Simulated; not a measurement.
# CaSe(001) slab, 2 layers: relaxing the cell for a phonon run, part 2 of 2

Aim: bring CaSe(001) slab, 2 layers to small forces and stress, as phonons need.

DFT PBEsol, scalar-relativistic, plane waves, PAW; PAW set soft_1.

So far. Step 2 (A coarse first look): The coarse mesh shows a gap of 2.34 eV.

### 4. Relaxing to small forces for the phonons

Phonons need a cell at rest on their own settings, so the relaxation is repeated with tight tolerances on forces and stress, using the mesh and the filling of the phonon run that follows.

Contents of input.yaml:

```yaml
crystal:
  lattice:
    - [2.8747592736, 2.8747592736, 0.0]
    - [-2.8747592736, 2.8747592736, 0.0]
    - [0.0, 0.0, 29.72001088]
  atoms:
    - { symbol: Ca, position: [0.0, 0.0, 0.2228450239] }
    - { symbol: Ca, position: [0.5, 0.5, 0.3141668926] }
    - { symbol: Se, position: [0.5, 0.5, 0.2162562808] }
    - { symbol: Se, position: [0.0, 0.0, 0.3207556357] }
  periodic: [true, true, false]
kpoints:
  mp_grid: { grid: [8, 8, 1] }
hamiltonian:
  xc: pbesol
  pseudopotentials: { kind: paw, paw: { folder: soft_1 }, xc_functional: pbe }
scf:
  occupations: { method: fixed }
output:
  forces: true
  stress: true
  eigenvalues: true
  write_density: true
  write_potential: true
  elf: true
  volumetric_format: npy
relax:
  adjacent_minimum: "off"
  f_tol: 0.001
  max_steps: 60
  cell: { stress_2d_tol: 0.002 }
```

The run is started by

```console
$ dft run input.yaml --threads 4 --pin off --max-ram 16384MiB --backend cpu --events-out ev --progress --plain --runs-dir out
```

Numbers of over 12 decimals in the logs are rounded to 6 here.

What it wrote:

```text
[...]
Crystal: 4 atoms, lattice volume = 491.227 Å³
Basis set: ecut = 420 eV, 9635 PW (Γ), exchange–correlation on 60×60×400 points (8 copies of the dense FFT grid, shifted against one another)
Bands: 32, of which v1, the nominal top of the filled ones, is band 26 counted from 1 (25 counted from 0)
Symmetry: 16 space group operations
[...]
k-points: 15 of 64
[...]
--- Relaxed structure (3 steps of the walk, 3 accepted, 1 SCFs on fresh bases) ---
[...]
cell:  # Å, volume = 491.2060 Å³
    - [2.874699, 2.874699, 0.0]
    - [-2.874699, 2.874699, 0.0]
    - [0.0, 0.0, 29.72001088]
  atoms:
    - { symbol: Ca, position: [0, 0, 0.222834] }
    - { symbol: Ca, position: [0.5, 0.5, 0.314178] }
    - { symbol: Se, position: [0.5, 0.5, 0.216226] }
    - { symbol: Se, position: [0, 0, 0.320786] }
[key lines of the parts left out:]
SCF converged after 9 iterations
Free energy (F): -14443.233636 eV
Fermi energy:    -4.905886 eV
P = ½ c Tr σ = -0.0011 N/m
```

The job ended after 17 s (4 threads of Arm Neoverse V2, shared host; peak memory 0.94 GiB).

Little changed from the start: no atom moved by 0.005 Å and no cell edge by 0.1 %.

This step gave:

| Item | Value |
| --- | --- |
| gap on the k-mesh | 2.235 eV |
| direct gap on mesh | 2.235 eV |

ELF in the ac plane at fractional y = 0.000, with atoms of Ca and Se within 0.2 Å of it. It is the smooth field of the valence electrons, not physical close to the nuclei.

Values, 24 rows by 14 columns, each cell a mean:
```
0.00 0.00 0.00 0.00 0.00 0.00 0.00 0.00 0.00 0.00 0.00 0.00 0.00 0.00
0.00 0.00 0.00 0.00 0.00 0.00 0.00 0.00 0.00 0.00 0.00 0.00 0.00 0.00
0.00 0.00 0.00 0.00 0.00 0.00 0.00 0.00 0.00 0.00 0.00 0.00 0.00 0.00
0.00 0.00 0.00 0.00 0.00 0.00 0.00 0.00 0.00 0.00 0.00 0.00 0.00 0.00
0.00 0.00 0.00 0.00 0.00 0.00 0.00 0.00 0.00 0.00 0.00 0.00 0.00 0.00
0.00 0.00 0.00 0.00 0.00 0.00 0.00 0.00 0.00 0.00 0.00 0.00 0.00 0.00
0.00 0.00 0.00 0.00 0.00 0.00 0.00 0.00 0.00 0.00 0.00 0.00 0.00 0.00
0.00 0.00 0.00 0.00 0.00 0.00 0.00 0.00 0.00 0.00 0.00 0.00 0.00 0.00
0.00 0.00 0.00 0.00 0.00 0.00 0.00 0.00 0.00 0.00 0.00 0.00 0.00 0.00
0.00 0.00 0.00 0.00 0.00 0.00 0.00 0.00 0.00 0.00 0.00 0.00 0.00 0.00
0.00 0.00 0.00 0.00 0.00 0.00 0.00 0.00 0.00 0.00 0.00 0.00 0.00 0.00
0.00 0.00 0.00 0.00 0.00 0.00 0.00 0.00 0.00 0.00 0.00 0.00 0.00 0.00
0.00 0.00 0.00 0.00 0.00 0.00 0.00 0.00 0.00 0.00 0.00 0.00 0.00 0.00
0.03 0.03 0.02 0.02 0.01 0.00 0.00 0.00 0.00 0.00 0.01 0.02 0.03 0.03
0.38 0.37 0.33 0.28 0.17 0.08 0.02 0.02 0.04 0.10 0.22 0.29 0.35 0.37
0.68 0.72 0.77 0.75 0.65 0.43 0.14 0.08 0.23 0.50 0.71 0.76 0.76 0.71
0.38 0.51 0.74 0.78 0.72 0.52 0.18 0.11 0.30 0.58 0.76 0.78 0.66 0.46
0.49 0.46 0.37 0.29 0.20 0.12 0.07 0.06 0.08 0.14 0.24 0.31 0.41 0.47
0.81 0.83 0.76 0.42 0.05 0.04 0.09 0.10 0.07 0.04 0.14 0.54 0.82 0.83
0.41 0.36 0.19 0.06 0.03 0.04 0.07 0.07 0.06 0.04 0.03 0.09 0.27 0.38
0.00 0.00 0.00 0.01 0.01 0.01 0.01 0.01 0.01 0.01 0.01 0.00 0.00 0.00
0.00 0.00 0.00 0.00 0.00 0.00 0.00 0.00 0.00 0.00 0.00 0.00 0.00 0.00
0.00 0.00 0.00 0.00 0.00 0.00 0.00 0.00 0.00 0.00 0.00 0.00 0.00 0.00
0.00 0.00 0.00 0.00 0.00 0.00 0.00 0.00 0.00 0.00 0.00 0.00 0.00 0.00
```
Columns run along a (4.1 Å), rows up along c (29.7 Å). Atoms in or near the plane, at fractional coordinates: Ca at (0.00, 0.22), Se at (0.00, 0.32).

Valence density in the ac plane at fractional y = 0.000, with atoms of Ca and Se within 0.2 Å of it. It is the smooth field of the valence electrons, not physical close to the nuclei.

Ten steps, logarithmic in the rise over the least value, from '0' (0 e/Å³) to '9' (22 e/Å³), each cell a mean:
```
00000000000000
00000000000000
00000000000000
00000000000000
00000000000000
00000000000000
00000000000000
00000000000000
00000000000000
00000000000000
00000000000000
00000000000000
00000000000000
00000000000000
00000000000000
64211000001135
98421100012258
22100000000112
66420000001356
22100000000012
00000000000000
00000000000000
00000000000000
00000000000000
```
Columns run along a (4.1 Å), rows up along c (29.7 Å). Atoms in or near the plane, at fractional coordinates: Ca at (0.00, 0.22), Se at (0.00, 0.32).

Electrostatic potential energy in the ac plane at fractional y = 0.000, with atoms of Ca and Se within 0.2 Å of it. With pseudopotentials it is smooth inside the atoms' cores, unlike the true potential.

Ten even steps from '_' (-20 eV) to '@' (0 eV), each cell a mean:
```
@@@@@@@@@@@@@@@@@@@@@@@@@@@@
@@@@@@@@@@@@@@@@@@@@@@@@@@@@
@@@@@@@@@@@@@@@@@@@@@@@@@@@@
@@@@@@@@@@@@@@@@@@@@@@@@@@@@
@@@@@@@@@@@@@@@@@@@@@@@@@@@@
@@@@@@@@@@@@@@@@@@@@@@@@@@@@
@@@@@@@@@@@@@@@@@@@@@@@@@@@@
@@@@@@@@@@@@@@@@@@@@@@@@@@@@
@@@@@@@@@@@@@@@@@@@@@@@@@@@@
@@@@@@@@@@@@@@@@@@@@@@@@@@@@
@@@@@@@@@@@@@@@@@@@@@@@@@@@@
@@@@@@@@@@@@@@@@@@@@@@@@@@@@
@@@@@@@@@@@@@@@@@@@@@@@@@@@@
@@@@@@@@@@@@@@@@@@@@@@@@@@@@
@@@@@@@@@@@@@@@@@@@@@@@@@@@@
++==++##@@@@@@@@@@@@%%**====
**==..==%%@@@@@@@@@@##--::++
++++##%%%%@@@@@@@@@@%%##**++
______::**%%@@@@%%%%++..____
====++##%%@@@@@@@@@@%%**++==
@@@@@@@@@@@@@@@@@@@@@@@@@@@@
@@@@@@@@@@@@@@@@@@@@@@@@@@@@
@@@@@@@@@@@@@@@@@@@@@@@@@@@@
@@@@@@@@@@@@@@@@@@@@@@@@@@@@
```
Columns run along a (4.1 Å; values clipped at the 3rd and 97th percentile), rows up along c (29.7 Å). Atoms in or near the plane, at fractional coordinates: Ca at (0.00, 0.22), Se at (0.00, 0.32).

The largest force component left is 0.044 meV/Å, within the tolerances set.

### 5. Outcome

| Property | Result |
| --- | --- |
| space group after relaxation (within 0.01 Å) | P4/nmm |
| lattice constant a | 4.065 Å |
| lattice constant b | 4.065 Å |
| area per atom | 4.13 Å² |
| gap on the k-mesh | 2.23 eV |

In words: The largest force component left is 0.044 meV/Å, within the tolerances set. The relaxation keeps the symmetry of its start, so it says nothing on stability against lower symmetry. The PAW files were made for PBE and serve the other functionals too. The starting cell was built on a prototype and not taken from a measurement.

[Logs are printed without paths, hosts, clocks, repeated set-up lines and the standing remarks that a program may print on its own settings, such as how far it seeks lower states.]

[Hosts, paths, dates, database ids (printed as entryN), source tags and the programs' standing remarks are cut or masked in the printed files.]
